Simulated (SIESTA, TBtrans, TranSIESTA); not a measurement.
# Green-function transport: 11 atomic layers of ZnS(001), S-terminated, between Pd(100) leads (relaxed at zero bias, lead layers held), part 4 of 4

A study of how the conductance of 11 atomic layers of ZnS(001), S-terminated, between Pd(100) leads (relaxed at zero bias, lead layers held) changes with the level of theory. The current runs along the third cell vector; the first and last atoms are layers of the leads.

SIESTA 5.4.2, TranSIESTA 5.4.2 and TBtrans 5.4.2; PBE, numerical atomic orbitals (DZP), PseudoDojo norm-conserving files converted to PSML; other levels are named step by step (the session's first sound run).

So far, conductance (G₀): step 6 (T(E) at 0 V) 0.00313; step 8 (case basis SZP, periodic cell) 3.6e-4; step 10 (LDA PseudoDojo norm-conserving, case functional LDA, periodic …) 0.00499.

In doubt: a PseudoDojo file used here is known to give poor structures and forces (steps 11, 12), which bears on pressures, cells, forces and phonons.

**11. Self-consistent junction, 0 V**

This step: PBE, numerical atomic orbitals (DZP), PseudoDojo norm-conserving files converted to PSML; periodic run of the junction (SIESTA 5.4.2).

 The transverse mesh named in this case acts in the transmission step alone.

Input file DEV.fdf:

```
SystemLabel DEV
NumberOfAtoms 37
NumberOfSpecies 3
%block ChemicalSpeciesLabel
  1 46 Pd
  2 16 S
  3 30 Zn
%endblock ChemicalSpeciesLabel
LatticeConstant 1.0 Ang
%block LatticeVectors
  3.940000 0.000000 0.000000
  0.000000 3.940000 0.000000
  0.000000 0.000000 40.133425
%endblock LatticeVectors
AtomicCoordinatesFormat Ang
%block AtomicCoordinatesAndAtomicSpecies
  0.000000 0.000000 0.985000 1
  1.970000 1.970000 0.985000 1
  1.970000 0.000000 2.955000 1
  0.000000 1.970000 2.955000 1
  0.000000 0.000000 4.925000 1
  1.970000 1.970000 4.925000 1
  1.970000 0.000000 6.895000 1
  0.000000 1.970000 6.895000 1
  0.000000 0.000000 8.896941 1
  1.970000 1.970000 8.836496 1
  1.970000 0.000000 10.802006 1
  -0.000000 1.970000 10.951852 1
  -0.000000 -0.000000 12.381287 2
  1.970000 0.000000 13.760049 3
  1.970000 1.970000 15.085469 2
  0.000000 1.970000 16.419584 3
  -0.000000 0.000000 17.750244 2
  1.970000 0.000000 19.082770 3
  1.970000 1.970000 20.414741 2
  0.000000 1.970000 21.745934 3
  -0.000000 -0.000000 23.078818 2
  1.970000 -0.000000 24.404561 3
  1.970000 1.970000 25.782471 2
  1.970000 -0.000000 27.362887 1
  0.000000 1.970000 27.211932 1
  -0.000000 0.000000 29.329501 1
  1.970000 1.970000 29.268026 1
  1.970000 -0.000000 31.264208 1
  -0.000000 1.970000 31.271044 1
  0.000000 0.000000 33.238425 1
  1.970000 1.970000 33.238425 1
  1.970000 0.000000 35.208425 1
  0.000000 1.970000 35.208425 1
  0.000000 0.000000 37.178425 1
  1.970000 1.970000 37.178425 1
  1.970000 0.000000 39.148425 1
  0.000000 1.970000 39.148425 1
%endblock AtomicCoordinatesAndAtomicSpecies
XC.Functional GGA
XC.Authors PBE
PAO.BasisSize DZP
PAO.EnergyShift 0.01 Ry
PAO.SplitNorm 0.15
Mesh.Cutoff 300 Ry
ElectronicTemperature 300 K
Spin non-polarized
MaxSCFIterations 200
SCF.MustConverge true
SCF.DM.Tolerance 0.0001
SCF.H.Tolerance 0.001 eV
SCF.Mixer.Method Pulay
SCF.Mixer.Weight 0.05
SCF.Mixer.History 10
WriteMullikenPop 1
%block kgrid.MonkhorstPack
  8 0 0 0.0
  0 8 0 0.0
  0 0 2 0.0
%endblock kgrid.MonkhorstPack
%block TS.Elecs
  Left
  Right
%endblock TS.Elecs
%block TS.Elec.Left
  HS ELEC.TSHS
  DM-init bulk
  chemical-potential Left
  semi-inf-direction -A3
  electrode-position 1
  bulk true
  Eta 0.0001 eV
  Out-of-core false
  tbt.Out-of-core false
%endblock TS.Elec.Left
%block TS.Elec.Right
  HS ELEC.TSHS
  DM-init bulk
  chemical-potential Right
  semi-inf-direction +A3
  electrode-position end -1
  bulk true
  Eta 0.0001 eV
  Out-of-core false
  tbt.Out-of-core false
%endblock TS.Elec.Right
%block TS.ChemPots
  Left
  Right
%endblock TS.ChemPots
%block TS.ChemPot.Left
  mu V/2
  contour.eq
    begin
      C-Left
      T-Left
    end
%endblock TS.ChemPot.Left
%block TS.Contour.C-Left
  part circle
  from -150.0 eV + V/2 to -10 kT + V/2
  points 40
  method g-legendre
%endblock TS.Contour.C-Left
%block TS.Contour.T-Left
  part tail
  from prev to inf
  points 10
  method g-fermi
%endblock TS.Contour.T-Left
%block TS.ChemPot.Right
  mu -V/2
  contour.eq
    begin
      C-Right
      T-Right
    end
%endblock TS.ChemPot.Right
%block TS.Contour.C-Right
  part circle
  from -150.0 eV - V/2 to -10 kT - V/2
  points 40
  method g-legendre
%endblock TS.Contour.C-Right
%block TS.Contour.T-Right
  part tail
  from prev to inf
  points 10
  method g-fermi
%endblock TS.Contour.T-Right
TS.Elecs.Neglect.Principal true
TS.Contours.Eq.Pole 2.5 eV
%block TS.Contours.nEq
  neq
%endblock TS.Contours.nEq
%block TS.Contour.nEq.neq
  part line
  from -|V|/2 - 5 kT to |V|/2 + 5 kT
  delta 0.02 eV
  method mid-rule
%endblock TS.Contour.nEq.neq
Diag.ParallelOverK true
SaveElectrostaticPotential true
DM.UseSaveDM true
SolutionMethod diagon
TS.HS.Save true
```

The run is started by

```sh
$ OMP_NUM_THREADS=1 mpirun -n 4 siesta DEV.fdf > dense.scf0.out
```

Output:

```text
[...]
initatomlists: Number of atoms, orbitals, and projectors:     37   667   666
siesta: k-grid: Number of k-points = 77
Attempting to read DM from file... Failed...
InitMesh: MESH = 48 x 48 x 432 = 995328
[...]
iscf     Eharris(eV)        E_KS(eV)     FreeEng(eV)     dDmax    Ef(eV) dHmax(eV)
[...]
scf:   45  -126069.548056  -126069.548055  -126069.682817  0.000068 -4.261905  0.001958
   scf:   46  -126069.548054  -126069.548054  -126069.682817  0.000042 -4.261949  0.001539
   scf:   47  -126069.548056  -126069.548055  -126069.682817  0.000017 -4.261967  0.001730
   scf:   48  -126069.548059  -126069.548057  -126069.682818  0.000021 -4.261941  0.000935
[...]
SCF Convergence by DM+H criterion
max |DM_out - DM_in|         :     0.0000213842
max |H_out - H_in|      (eV) :     0.0009347609
SCF cycle converged after 48 iterations
siesta:         Total = -126069.548057
siesta:         Fermi =      -4.261941
Job completed
```

Elapsed: 18 min, on 4 MPI ranks of Arm Neoverse V2, shared host; peak memory 1.6 GiB.

Counted from each run's Fermi level, the end layer's on-site energies lie 0.0059 eV from those of the bulk electrode, a small step on average.

**12. Transmission at zero bias**

This step: PBE, numerical atomic orbitals (DZP), PseudoDojo norm-conserving files converted to PSML; Hamiltonian of the periodic cell between leads' self-energies (TBtrans 5.4.2).

Input file TBT.fdf:

```
TS.Voltage 0 eV
TBT.HS DEV.TSHS
%block TBT.k
  28 0 0 0.0
  0 28 0 0.0
  0 0 1 0.0
%endblock TBT.k
%block TBT.Contour.line
  from -0.62 eV to 0.62 eV
  delta 0.04 eV
  method mid-rule
%endblock TBT.Contour.line
TBT.T.Bulk true
TBT.DOS.Gf true
TBT.T.Eig 0
TBT.Elecs.Eta 0.0001 eV
%include DEV.fdf
```

The run is started by

```sh
$ OMP_NUM_THREADS=1 mpirun -n 4 tbtrans TBT.fdf > dense.tbt0.out
```

Output:

```text
[set-up: chosen lines alone; mixer, timer, moment and ruler lines and repeats of a warning are left out throughout]
                           *  WELCOME TO TBtrans  *
reinit: Reading from file TBT.fdf
reinit: System Label: DEV
tbt: Number of transport k-points = 394
tbt: Electronic temperature (reference)             =  300.0000 K
tbt: No applied bias
tbt:           >> Electrodes <<
tbt: >> Left
tbt:   Chemical shift                               =    0.000000 eV
tbt:   Electronic temperature                       =  300.000000 K
[...]
tbt:   Electronic temperature                       =  300.000000 K
tbt:   Electrode self-energy imaginary Eta          =  0.1000E-03 eV
ts:              >> TBtrans contour <<
 Left principal cell is perfect!
 Right principal cell is perfect!
Region (21): [A]-device
  [ 9 -- 29 ]
  [ 1 -- 8 ]
  [ 9 -- 14 ]
  [ 30 -- 37 ]
  [ 23 -- 29 ]
Region (5): [TRI] device region
tbt: [memory] sum of electrode and sparse: 13.650 MB
tbt: Estimated file size of DEV.TBT.nc: 31.236 MB
[...]
Currents (ensure entire Fermi function window):
Left -> Right, V [V] / I [A]:  0.00000     V /  0.00000     A
Left -> Right, V [V] / P [W]:  0.00000     V /  0.00000     W
```

Elapsed: 17 min, on 4 MPI ranks; peak memory 0.24 GiB.

One spin. Table of transmission by energy, zero at the Fermi level:

| energy (eV) | transmission |
| --- | --- |
| -0.600 | 0.00104 |
| -0.560 | 0.00107 |
| -0.520 | 0.00111 |
| -0.480 | 0.00114 |
| -0.440 | 0.00120 |
| -0.400 | 0.00126 |
| -0.360 | 0.00133 |
| -0.320 | 0.00141 |
| -0.280 | 0.00150 |
| -0.240 | 0.00165 |
| -0.200 | 0.00183 |
| -0.160 | 0.00216 |
| -0.120 | 0.00233 |
| -0.080 | 0.00275 |
| -0.040 | 0.00282 |
| 0.000 | 0.00320 |
| 0.040 | 0.00664 |
| 0.080 | 0.00767 |
| 0.120 | 0.00338 |
| 0.160 | 0.00288 |
| 0.200 | 0.00339 |
| 0.240 | 0.00239 |
| 0.280 | 0.00342 |
| 0.320 | 0.00451 |
| 0.360 | 0.00313 |
| 0.400 | 0.00404 |
| 0.440 | 0.00213 |
| 0.480 | 0.00213 |
| 0.520 | 0.00222 |
| 0.560 | 0.00242 |
| 0.600 | 0.00266 |

The conductance is 0.00409 G0, 31 % over that of the case periodic cell. That is a thermal mean; T at the Fermi level itself gives 0.00320 G0. The layers next to the electrodes carry up to 4.6 times the density of states of their neighbours, as a mean over the energy window, which a clean join to the bulk electrodes would not give, so these densities of states aren't the junction's own. In two junctions of this kind that were run again with their own Hamiltonian in the electrode layers, the excess vanished and the conductance moved by 4 and 5 % (one of them with a smaller broadening too); single k-points can move more. Per area that is a resistance of 0.490 Ω µm².

**13. The ladder of levels**

This step: transmission of one junction over levels of basis, functional and code, with cost (SIESTA post-processed).

The levels are set side by side. They share one geometry, unless a row names other leads, so they differ by the settings that each row names.

Times from shared hosts; unsound rungs are left out. Ladder, by row:

| level | program | T at E_F, sum over listed spins | conductance (G0) | r.m.s. of T(E) from the first row | core-minutes, all zero-bias steps |
| --- | --- | --- | --- | --- | --- |
| periodic cell | TBtrans | 0.003305 | 0.003126 | 0 | 87.46 |
| basis SZP, periodic cell | TBtrans | 3.86e-4 | 3.63e-4 | 0.002412 | 35.77 |
| functional LDA, periodic cell | TBtrans | 0.005917 | 0.004992 | 0.001868 | 80.51 |
| periodic cell, transverse k mesh 28×28 | TBtrans | 0.003199 | 0.004091 | 0.001457 | 144.9 |

1e-10 stands for smaller values and for energies where a level's lead has no channel. Table of transmission by energy, zero at the Fermi level:

| energy (eV) | periodic cell | basis SZP, periodic cell | functional LDA, periodic cell | periodic cell, transverse k mesh … |
| --- | --- | --- | --- | --- |
| -0.600 | 0.00105 | 1.9e-4 | 0.00160 | 0.00104 |
| -0.520 | 0.00110 | 1.9e-4 | 0.00171 | 0.00111 |
| -0.440 | 0.00118 | 1.6e-4 | 0.00191 | 0.00120 |
| -0.360 | 0.00136 | 1.9e-4 | 0.00219 | 0.00133 |
| -0.240 | 0.00161 | 2.2e-4 | 0.00273 | 0.00165 |
| -0.160 | 0.00213 | 3.8e-4 | 0.00347 | 0.00216 |
| -0.080 | 0.00258 | 3.2e-4 | 0.00425 | 0.00275 |
| 0.000 | 0.00330 | 3.9e-4 | 0.00592 | 0.00320 |
| 0.080 | 0.00249 | 2.4e-4 | 0.00433 | 0.00767 |
| 0.160 | 0.00366 | 2.4e-4 | 0.00488 | 0.00288 |
| 0.240 | 0.00122 | 9.6e-5 | 0.00223 | 0.00239 |
| 0.320 | 0.00918 | 0.00202 | 0.00286 | 0.00451 |
| 0.360 | 0.00289 | 1.5e-4 | 0.00301 | 0.00313 |
| 0.440 | 0.00211 | 8.0e-5 | 0.00330 | 0.00213 |
| 0.520 | 0.00225 | 5.3e-5 | 0.00417 | 0.00222 |
| 0.600 | 0.00269 | 4.0e-5 | 0.00551 | 0.00266 |

**14. Summary of results**

| Quantity | Value |
| --- | --- |
| conductance, periodic cell | 0.00313 G₀ |
| conductance, basis SZP, periodic cell | 3.6e-4 G₀ |
| conductance, functional LDA, periodic cell | 0.00499 G₀ |
| conductance, periodic cell, transverse k mesh 28×28 | 0.00409 G₀ |
| largest force component left on a free atom in the relaxation shown, at its settings | 0.0561 eV/Å |

What this shows: The conductance is 0.00313 G0 by periodic cell and spans 3.6e-4 (basis SZP, periodic cell) to 0.00499 G0 (functional LDA, periodic cell) over the 4 levels of the ladder counted here; side tests aren't counted. So the choice decides the result. In the case periodic cell the junction passes 0.098 % of what the lead's channels allow, which is tunnelling. Among rungs that give a conductance the cost spans 36 to 145 core-minutes on shared hosts, where costs within about 30 % count as alike and the number of cycles enters too; no other level comes within 10 % of the conductance by periodic cell. In the case basis SZP, periodic cell T(E) doesn't run one way near the Fermi level; it lies from 2.4e-4 to 4.0e-4 within 0.08 eV. T(E) is not on one transverse mesh throughout (14×14 and 28×28), so differences between cases hold the meshes' errors too. The join to the bulk electrodes is poor in 3 of the transmission runs shown, as the density of states beside them shows, so differences of a few per cent between cases aren't significant. The barrier is strained to the lead's lattice, with one termination and registry; semilocal functionals give it too small a gap. Of the session's 16 records, 4 are not shown: repeated electrode runs and relaxations, cycles of the same form as earlier ones, some side tests of settings, or summaries that rest on unsound runs.

[Logs are printed without paths, hosts, clocks, repeated set-up lines and the standing remarks that a program may print on its own settings, such as how far it seeks lower states.]

[Hosts, paths, dates, database ids (printed as entryN), source tags and the programs' standing remarks are cut or masked in the printed files.]

[The hand estimate by Mott's formula is printed only where it lies within 25 % of the full integral.]
